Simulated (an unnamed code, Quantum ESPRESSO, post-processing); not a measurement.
# The work function of Rh(111), 5 layers, one monolayer of Cu on top sites, level by level, part 7 of 8

How much energy does it take to lift an electron out of Rh(111), 5 layers, one monolayer of Cu on top sites, and how far do the settings matter?

Quantum ESPRESSO 7.5; plane-wave DFT, PBE, GBRV ultrasoft pseudopotentials; geometry and cross-check by the unnamed code with PAW datasets.

So far. Step 10 (Self-consistent run, with startingpot = atomic): The message: “c_bands (1): too many bands are not converged”. The message is a late symptom: the SCF loop had diverged, with an estimated accuracy of 3.84e+04 Ry in its last cycle. Step 12 (SCF with pw.x: revPBE, GBRV ultrasoft): The upper face goes from 4.578 eV (PBE, GBRV) to 4.442 eV, a change of -0.136 eV.

**13. Self-consistent run: PBE, SG15 norm-conserving**

Level of this step: plane-wave DFT, PBE, SG15 norm-conserving pseudopotentials (Quantum ESPRESSO 7.5).

Input file sg15-pbe.in:

```
&control
  prefix = 'sg15-pbe'
  outdir = './out'
  pseudo_dir = './pseudo'
  calculation = 'scf'
  tprnfor = .true.
/
&system
  ibrav = 0
  nat = 6
  ntyp = 2
  ecutwfc = 60
  ecutrho = 240
  occupations = 'smearing'
  smearing = 'mv'
  degauss = 0.02
  assume_isolated = 'esm'
  esm_bc = 'bc1'
/
&electrons
  conv_thr = 1e-07
  mixing_beta = 0.4
  electron_maxstep = 120
  mixing_mode = 'local-TF'
/
ATOMIC_SPECIES
  Rh  102.9055  Rh_ONCV_PBE-1.2.upf
  Cu  63.5460  Cu_ONCV_PBE-1.2.upf
CELL_PARAMETERS angstrom
  2.68700576847903 -0.00000000002887 0.00000000000000
  1.34350288426451 2.32701525560373 0.00000000000000
  0.00000000000000 0.00000000000000 27.77572409170000
ATOMIC_POSITIONS crystal
  Rh  0.666666666667 0.666666666667 -0.203193529414
  Rh  0.000000000000 0.000000000000 -0.124206172814
  Rh  0.333333333333 0.333333333333 -0.045218816214
  Rh  0.666666666667 0.666666666667 0.035115330321
  Rh  0.000000000000 0.000000000000 0.113697901234
  Cu  -0.000000000000 0.000000000000 0.203193529414
K_POINTS automatic
  12 12 1 0 0 0
```

The run is started by

```bash
$ OMP_NUM_THREADS=1 mpirun -n 4 pw.x -nk 4 -in sg15-pbe.in > sg15-pbe.out
```

Output:

```text
[banner, memory and clock lines left out]
Program PWSCF v.7.5 starts
[citation notice left out]

[...]
Message from routine setup:
[...]
bravais-lattice index     =            0
     lattice parameter (alat)  =       5.0777  a.u.
     unit-cell volume          =    1172.0060 (a.u.)^3
     number of atoms/cell      =            6
     number of atomic types    =            2
     number of electrons       =       104.00
     number of Kohn-Sham states=           62
     kinetic-energy cutoff     =      60.0000  Ry
     charge density cutoff     =     240.0000  Ry
     scf convergence threshold =      1.0E-07
     mixing beta               =       0.4000
     number of iterations used =            8  local-TF  mixing
     Exchange-correlation= PBE
                           (   1   4   3   4   0   0   0)

     Effective Screening Medium Method
     Boundary Conditions: Vacuum-Slab-Vacuum
     total charge in unit cell        =   0.0000
     grid points for fit at edges     =        4

[...]
PseudoPot. # 1 for Rh read from file:
     ./pseudo/Rh_ONCV_PBE-1.2.upf
     Pseudo is Norm-conserving, Zval = 17.0
     Generated using ONCVPSP code by D. R. Hamann
     Using radial grid of  602 points,  6 beta functions with:
                l(1) =   0
                l(2) =   0
                l(3) =   1
                l(4) =   1
                l(5) =   2
                l(6) =   2

     PseudoPot. # 2 for Cu read from file:
     ./pseudo/Cu_ONCV_PBE-1.2.upf
     Pseudo is Norm-conserving, Zval = 19.0
     Generated using ONCVPSP code by D. R. Hamann
     Using radial grid of  602 points,  6 beta functions with:
                l(1) =   0
                l(2) =   0
                l(3) =   1
                l(4) =   1
                l(5) =   2
                l(6) =   2

     atomic species   valence    mass     pseudopotential
     Rh               17.00   102.90550     Rh( 1.00)
     Cu               19.00    63.54600     Cu( 1.00)

      6 Sym. Ops. (no inversion) found

[...]
number of k points=    19  Marzari-Vanderbilt smearing, width (Ry)=  0.0200
[...]
Dense  grid:    73783 G-vectors     FFT dimensions: (  25,  25, 270)

     Initial potential from superposition of free atoms

     starting charge     103.7139, renormalised to     104.0000

     negative rho (up, down):  3.616E-04 0.000E+00
     Starting wfcs are random

     Self-consistent Calculation

     iteration #  1     ecut=    60.00 Ry     beta= 0.40
     Davidson diagonalization with overlap
     c_bands:  3 eigenvalues not converged
     c_bands:  1 eigenvalues not converged
     c_bands:  1 eigenvalues not converged
     c_bands:  1 eigenvalues not converged
     c_bands:  3 eigenvalues not converged
     ethr =  1.00E-02,  avg # of iterations = 39.7

     negative rho (up, down):  9.581E-04 0.000E+00

     total energy              =   -1444.19781688 Ry
     estimated scf accuracy    <     240.35203947 Ry

     iteration #  2     ecut=    60.00 Ry     beta= 0.40
[...]
negative rho (up, down):  2.233E-04 0.000E+00

[...]
total energy              =   -1450.23129865 Ry
     estimated scf accuracy    <       2.82068021 Ry

     iteration #  3     ecut=    60.00 Ry     beta= 0.40
[...]
negative rho (up, down):  8.390E-06 0.000E+00

[...]
total energy              =   -1450.06594822 Ry
     estimated scf accuracy    <       1.69396219 Ry

     iteration #  4     ecut=    60.00 Ry     beta= 0.40
[...]
total energy              =   -1449.95037786 Ry
     estimated scf accuracy    <       0.81235495 Ry

     iteration #  5     ecut=    60.00 Ry     beta= 0.40
[...]
total energy              =   -1449.83438368 Ry
     estimated scf accuracy    <      11.67473405 Ry

     iteration #  6     ecut=    60.00 Ry     beta= 0.40
[...]
total energy              =   -1450.59953696 Ry
     estimated scf accuracy    <       3.61393058 Ry

[...]
iteration # 47     ecut=    60.00 Ry     beta= 0.40
[...]
total energy              =   -1450.53069595 Ry
     estimated scf accuracy    <       0.00000018 Ry

     iteration # 48     ecut=    60.00 Ry     beta= 0.40
[...]
total energy              =   -1450.53070372 Ry
     estimated scf accuracy    <       0.00000011 Ry

     iteration # 49     ecut=    60.00 Ry     beta= 0.40
[...]
total energy              =   -1450.53070338 Ry
     estimated scf accuracy    <       0.00000030 Ry

     iteration # 50     ecut=    60.00 Ry     beta= 0.40
[...]
End of self-consistent calculation

          k = 0.0000 0.0000 0.0000 (  9261 PWs)   bands (ev):

  -117.3254 -83.7808 -83.7591 -83.6884 -83.3929 -83.3122 -74.5738 -74.5221
   -74.5221 -51.8895 -51.6973 -51.4183 -51.3302 -51.3302 -51.3096 -51.3096
   -51.2381 -51.2381 -51.1070 -50.9922 -50.9875 -50.9875 -50.9175 -50.9175
   -12.4358 -11.7138 -11.0073 -10.8441 -10.5172 -10.0974  -8.3178  -8.0697
    -7.8906  -7.8906  -7.8616  -7.7503  -7.7503  -7.6920  -7.6920  -7.3767
    -7.3767  -7.2754  -7.2754  -7.1061  -7.1061  -7.1033  -6.5772  -6.5772
    -6.0209  -5.8542  -5.8542  -5.7552  -5.7552  -5.3144  -5.3144  -4.8230
    -4.7362  -4.7362  -4.3956  -4.3956  -4.0120  -0.6003

          k = 0.0000 0.0962 0.0000 (  9239 PWs)   bands (ev):

  -117.3251 -83.7749 -83.7539 -83.6842 -83.3880 -83.3073 -74.5735 -74.5250
   -74.5229 -51.8769 -51.6927 -51.4337 -51.3657 -51.3409 -51.3358 -51.3192
   -51.2764 -51.2458 -51.1039 -51.0240 -50.9964 -50.9897 -50.9539 -50.9264
   -12.1942 -11.4846 -10.7882 -10.6385 -10.2994  -9.9153  -8.3735  -8.2388
    -8.0440  -7.9902  -7.7846  -7.7263  -7.7181  -7.6247  -7.5131  -7.4389
    -7.3918  -7.2285  -7.2258  -7.1380  -7.1104  -7.0317  -6.7399  -6.5941
    -6.4791  -6.0489  -6.0351  -5.7091  -5.6933  -5.4500  -5.3040  -5.2133
    -4.7295  -4.7288  -4.3809  -3.7187  -2.7823  -0.3958

[...]
the Fermi energy is    -4.8560 ev

!    total energy              =   -1450.53070395 Ry
     estimated scf accuracy    <          2.3E-09 Ry
     smearing contrib. (-TS)   =      -0.00049132 Ry
     internal energy E=F+TS    =   -1450.53021263 Ry

     The total energy is F=E-TS. E is the sum of the following terms:
     one-electron contribution =   51199.56165014 Ry
     hartree contribution      =  -25633.65216646 Ry
     xc contribution           =    -144.58015987 Ry
     ewald contribution        =  -26871.85953644 Ry

     convergence has been achieved in  50 iterations

     Forces acting on atoms (cartesian axes, Ry/au):

     atom    1 type  1   force =     0.00000000    0.00000000    0.00177489
     atom    2 type  1   force =     0.00000000    0.00000000   -0.00514878
     atom    3 type  1   force =     0.00000000    0.00000000    0.00331934
     atom    4 type  1   force =     0.00000000    0.00000000    0.00047105
     atom    5 type  1   force =     0.00000000    0.00000000   -0.00072179
     atom    6 type  2   force =     0.00000000    0.00000000    0.00019257

     Total force =     0.006439     Total SCF correction =     0.000656
     SCF correction compared to forces is large: reduce conv_thr to get better values

[...]
```

Numbers from this step:

| Property | Result |
| --- | --- |
| free energy | -19735.4756 eV |
| Fermi energy | -4.856 eV |
| vacuum line at the lower end of the cell, over the Fermi level | 5.149 eV |
| vacuum line at the upper end of the cell, over the Fermi level | 4.563 eV |

The potential energy, planar mean oscillates, so the rows of the table below give means over windows of 2.21 Å about each position, cut where the curve ends. Its maxima inside the range that stand out by 2 % of the span (Å: eV): -4.5: -0.639, -2.4: -0.833, -0.1: -0.531, 2.1: -0.809, 4.5: 2.15. Its minima: -5.7: -33.4, -3.5: -33.4, -1.2: -33.6, 0.9: -33.4, 3.2: -33.4, 5.7: -11.9.

Electrostatic potential energy of an electron; zero at the Fermi level. Potential energy, planar mean against z; means over each step:

```
 z (Å)  potential energy, planar mean (eV)
-12.79                                5.15
-10.57                                5.15
 -8.36                                5.00
 -6.15                               -12.2
 -3.94                               -14.2
 -1.73                               -14.3
  0.48                               -14.1
  2.69                               -14.2
  4.90                               -4.01
  7.11                                2.00
  9.32                                4.55
 11.53                                4.56
 13.74                                4.56
```

The upper face goes from 4.578 eV (PBE, GBRV) to 4.563 eV, a change of -0.015 eV.

**14. SCF with pw.x: no dipole correction**

What happens without any correction? The same slab is run as a plain periodic cell.

Level of this step: plane-wave DFT, PBE, GBRV ultrasoft pseudopotentials (Quantum ESPRESSO 7.5).

Input file nodip.in:

```
&control
  prefix = 'nodip'
  outdir = './out'
  pseudo_dir = './pseudo'
  calculation = 'scf'
  tprnfor = .true.
/
&system
  ibrav = 0
  nat = 6
  ntyp = 2
  ecutwfc = 40
  ecutrho = 200
  occupations = 'smearing'
  smearing = 'mv'
  degauss = 0.02
/
&electrons
  conv_thr = 1e-07
  mixing_beta = 0.4
  electron_maxstep = 120
  mixing_mode = 'local-TF'
/
ATOMIC_SPECIES
  Rh  102.9055  rh_pbe_v1.4.uspp.F.UPF
  Cu  63.5460  cu_pbe_v1.2.uspp.F.UPF
CELL_PARAMETERS angstrom
  2.68700576847903 -0.00000000002887 0.00000000000000
  1.34350288426451 2.32701525560373 0.00000000000000
  0.00000000000000 0.00000000000000 27.77572409170000
ATOMIC_POSITIONS crystal
  Rh  0.666666666667 0.666666666667 0.298822092700
  Rh  0.000000000000 0.000000000000 0.377809449300
  Rh  0.333333333333 0.333333333333 0.456796805900
  Rh  0.666666666667 0.666666666667 0.537130952435
  Rh  0.000000000000 0.000000000000 0.615713523348
  Cu  -0.000000000000 0.000000000000 0.705209151529
K_POINTS automatic
  12 12 1 0 0 0
```

The run is started by

```bash
$ OMP_NUM_THREADS=1 mpirun -n 4 pw.x -nk 4 -in nodip.in > nodip.out
```

Output:

```text
[banner, memory and clock lines left out]
Program PWSCF v.7.5 starts
[citation notice left out]

[...]
Message from routine setup:
[...]
bravais-lattice index     =            0
     lattice parameter (alat)  =       5.0777  a.u.
     unit-cell volume          =    1172.0060 (a.u.)^3
     number of atoms/cell      =            6
     number of atomic types    =            2
     number of electrons       =        94.00
     number of Kohn-Sham states=           56
     kinetic-energy cutoff     =      40.0000  Ry
     charge density cutoff     =     200.0000  Ry
     scf convergence threshold =      1.0E-07
     mixing beta               =       0.4000
     number of iterations used =            8  local-TF  mixing
     Exchange-correlation= SLA  PW   PBE  PBE
                           (   1   4   3   4   0   0   0)

[...]
PseudoPot. # 1 for Rh read from file:
     ./pseudo/rh_pbe_v1.4.uspp.F.UPF
     Pseudo is Ultrasoft + core correction, Zval = 15.0
     Generated by new atomic code, or converted to UPF format
     Using radial grid of  969 points,  7 beta functions with:
                l(1) =   0
                l(2) =   0
                l(3) =   1
                l(4) =   1
                l(5) =   2
                l(6) =   2
                l(7) =   2
     Q(r) pseudized with  8 coefficients,  rinner =    1.200   1.200   1.200
                                                       1.200   1.200

     PseudoPot. # 2 for Cu read from file:
     ./pseudo/cu_pbe_v1.2.uspp.F.UPF
     Pseudo is Ultrasoft + core correction, Zval = 19.0
     Generated by new atomic code, or converted to UPF format
     Using radial grid of  867 points,  6 beta functions with:
                l(1) =   0
                l(2) =   0
                l(3) =   1
                l(4) =   1
                l(5) =   2
                l(6) =   2
     Q(r) pseudized with  8 coefficients,  rinner =    1.150   1.150   1.150
                                                       1.150   1.150

     atomic species   valence    mass     pseudopotential
     Rh               15.00   102.90550     Rh( 1.00)
     Cu               19.00    63.54600     Cu( 1.00)

      6 Sym. Ops. (no inversion) found

[...]
number of k points=    19  Marzari-Vanderbilt smearing, width (Ry)=  0.0200
[...]
Dense  grid:    56109 G-vectors     FFT dimensions: (  24,  24, 240)

     Smooth grid:    39961 G-vectors     FFT dimensions: (  24,  24, 216)

     Initial potential from superposition of free atoms

     starting charge      90.4995, renormalised to      94.0000

     negative rho (up, down):  3.001E-01 0.000E+00
     Starting wfcs are   73 randomized atomic wfcs

     Self-consistent Calculation

     iteration #  1     ecut=    40.00 Ry     beta= 0.40
     Davidson diagonalization with overlap
     ethr =  1.00E-02,  avg # of iterations =  9.8

     negative rho (up, down):  5.975E-01 0.000E+00

     total energy              =   -1236.28437023 Ry
     estimated scf accuracy    <    3042.89896112 Ry

     iteration #  2     ecut=    40.00 Ry     beta= 0.40
[...]
negative rho (up, down):  7.887E-01 0.000E+00

[...]
total energy              =   -1258.68789021 Ry
     estimated scf accuracy    <     321.57412696 Ry

     iteration #  3     ecut=    40.00 Ry     beta= 0.40
[...]
negative rho (up, down):  7.494E-01 0.000E+00

[...]
total energy              =   -1260.37103332 Ry
     estimated scf accuracy    <      30.39478570 Ry

     iteration #  4     ecut=    40.00 Ry     beta= 0.40
[...]
negative rho (up, down):  6.526E-01 0.000E+00

[...]
total energy              =   -1260.46035997 Ry
     estimated scf accuracy    <       4.37521128 Ry

     iteration #  5     ecut=    40.00 Ry     beta= 0.40
[...]
negative rho (up, down):  5.274E-01 0.000E+00

[...]
total energy              =   -1260.42797008 Ry
     estimated scf accuracy    <       2.08720564 Ry

     iteration #  6     ecut=    40.00 Ry     beta= 0.40
[...]
negative rho (up, down):  5.286E-01 0.000E+00

[...]
total energy              =   -1260.81182140 Ry
     estimated scf accuracy    <      12.75234546 Ry

[...]
iteration # 33     ecut=    40.00 Ry     beta= 0.40
[...]
negative rho (up, down):  3.053E-01 0.000E+00

[...]
total energy              =   -1259.64819913 Ry
     estimated scf accuracy    <       0.00000421 Ry

     iteration # 34     ecut=    40.00 Ry     beta= 0.40
[...]
negative rho (up, down):  3.052E-01 0.000E+00

[...]
total energy              =   -1259.64819980 Ry
     estimated scf accuracy    <       0.00000055 Ry

     iteration # 35     ecut=    40.00 Ry     beta= 0.40
[...]
negative rho (up, down):  3.053E-01 0.000E+00

[...]
total energy              =   -1259.64819992 Ry
     estimated scf accuracy    <       0.00000014 Ry

     iteration # 36     ecut=    40.00 Ry     beta= 0.40
[...]
negative rho (up, down):  3.053E-01 0.000E+00

[...]
End of self-consistent calculation

          k = 0.0000 0.0000 0.0000 (  4977 PWs)   bands (ev):

  -104.9813 -62.4095 -62.3449 -62.3449 -40.0800 -39.8878 -39.6064 -39.5198
   -39.5198 -39.5003 -39.5003 -39.4262 -39.4262 -39.2923 -39.1772 -39.1772
   -39.1669 -39.0995 -39.0995  -0.6847   0.0389   0.7565   0.9438   1.2732
     1.6780   3.5147   3.7400   3.9170   3.9170   3.9511   4.0615   4.0615
     4.1165   4.1165   4.4368   4.4368   4.5380   4.5380   4.7114   4.7800
     4.7800   5.2910   5.2910   5.7758   5.9584   5.9584   6.0590   6.0590
     6.5024   6.5024   6.9562   7.0826   7.0826   7.4257   7.4257   7.7594

          k = 0.0000 0.0962 0.0000 (  4925 PWs)   bands (ev):

  -104.9810 -62.4092 -62.3479 -62.3457 -40.0673 -39.8833 -39.6224 -39.5556
   -39.5304 -39.5259 -39.5098 -39.4644 -39.4339 -39.2893 -39.2137 -39.1861
   -39.1644 -39.1358 -39.1084  -0.4422   0.2684   0.9756   1.1502   1.4916
     1.8613   3.4479   3.5692   3.7639   3.8305   4.0241   4.0838   4.0904
     4.1876   4.2964   4.3755   4.4222   4.5872   4.5882   4.7067   4.7402
     4.8458   5.1217   5.2750   5.3256   5.7635   5.7790   6.1045   6.1184
     6.3558   6.5128   6.5986   7.0750   7.0894   7.4404   8.0796   9.0093

[...]
the Fermi energy is     6.9608 ev

!    total energy              =   -1259.64819999 Ry
     estimated scf accuracy    <       0.00000003 Ry
     smearing contrib. (-TS)   =      -0.00049653 Ry
     internal energy E=F+TS    =   -1259.64770346 Ry

     The total energy is F=E-TS. E is the sum of the following terms:
     one-electron contribution =  -11699.19843614 Ry
     hartree contribution      =    5883.94766964 Ry
     xc contribution           =    -188.37765658 Ry
     ewald contribution        =    4743.98071962 Ry

     convergence has been achieved in  36 iterations

     negative rho (up, down):  3.053E-01 0.000E+00

     Forces acting on atoms (cartesian axes, Ry/au):

     atom    1 type  1   force =     0.00000000    0.00000000    0.00161481
     atom    2 type  1   force =     0.00000000    0.00000000   -0.00524704
     atom    3 type  1   force =    -0.00000000   -0.00000000    0.00353848
     atom    4 type  1   force =    -0.00000000   -0.00000000    0.00046028
     atom    5 type  1   force =     0.00000000    0.00000000   -0.00032222
     atom    6 type  2   force =     0.00000000    0.00000000   -0.00004430

     Total force =     0.006556     Total SCF correction =     0.000724
     SCF correction compared to forces is large: reduce conv_thr to get better values

[...]
```

**15. Electrostatic potential**

plot_num = 11 writes the bare and Hartree potential. It leaves out exchange and correlation, which fade slowly, so it flattens close to the surface.

Input file nodip.pot.in:

```
&inputpp
  prefix = 'nodip'
  outdir = './out'
  filplot = 'nodip.pot.dat'
  plot_num = 11
/
```

The run is started by

```bash
$ OMP_NUM_THREADS=1 mpirun -n 4 pp.x -in nodip.pot.in > nodip.pot.out
```

The potential energy, planar mean oscillates, so the rows of the table below give means over windows of 2.2 Å about each position, cut where the curve ends. Its maxima inside the range that stand out by 2 % of the span (Å: eV): 9.4: -0.618, 11.6: -0.827, 13.8: -0.512, 16.0: -0.867, 18.4: 2.15. Its minima: 8.3: -18.9, 10.5: -19.1, 12.7: -19.1, 14.9: -19.2, 17.1: -19.0, 19.6: -21.3.

Electrostatic potential energy of an electron; zero at the Fermi level. The potential energy, planar mean by z; means over each step:

```
z (Å)  potential energy, planar mean (eV)
 1.10                                4.91
 3.30                                5.01
 5.50                                4.98
 7.70                               -7.30
 9.90                               -9.91
12.10                               -9.98
14.30                               -9.74
16.50                               -9.90
18.70                               -6.49
20.90                               0.394
23.10                                4.65
25.30                                4.76
27.50                                4.83
```

The vacuum now slopes by 44 meV/Å: the images' field stands in it, and it also polarises the slab.

**16. All levels side by side**

All levels:

```
                                                                 level  upper face (eV)  lower face (eV)  dipole (e Å)  CPU time (s)
                                                  QE PBE GBRV, ESM bc1            4.578            5.163             -             -
                                  QE vdW-DF-cx GBRV ultrasoft, ESM bc1            4.748            5.351             -             -
                                     QE revPBE GBRV ultrasoft, ESM bc1            4.442            4.993             -             -
                                  QE PBE SG15 norm-conserving, ESM bc1            4.563            5.149             -             -
QE PBE GBRV, periodic uncorrected (sloping vacuum, so no single level)            4.748            4.976             -             -
              unnamed PBE PAW, sawtooth (time of the whole relaxation)            4.603             5.16       0.01926         76.94
```

The times are CPU seconds on a shared host.

(Part 7 of 8 ends here.)

[Logs are printed without paths, hosts, clocks, repeated set-up lines and the standing remarks that a program may print on its own settings, such as how far it seeks lower states.]

[Hosts, paths, dates, database ids (printed as entryN), source tags and the programs' standing remarks are cut or masked in the printed files.]

[Maps of the electrostatic potential energy from the unnamed code leave out the sawtooth potential of an applied field or a dipole correction, so their vacuum need not be flat; planar profiles and work functions include it.]
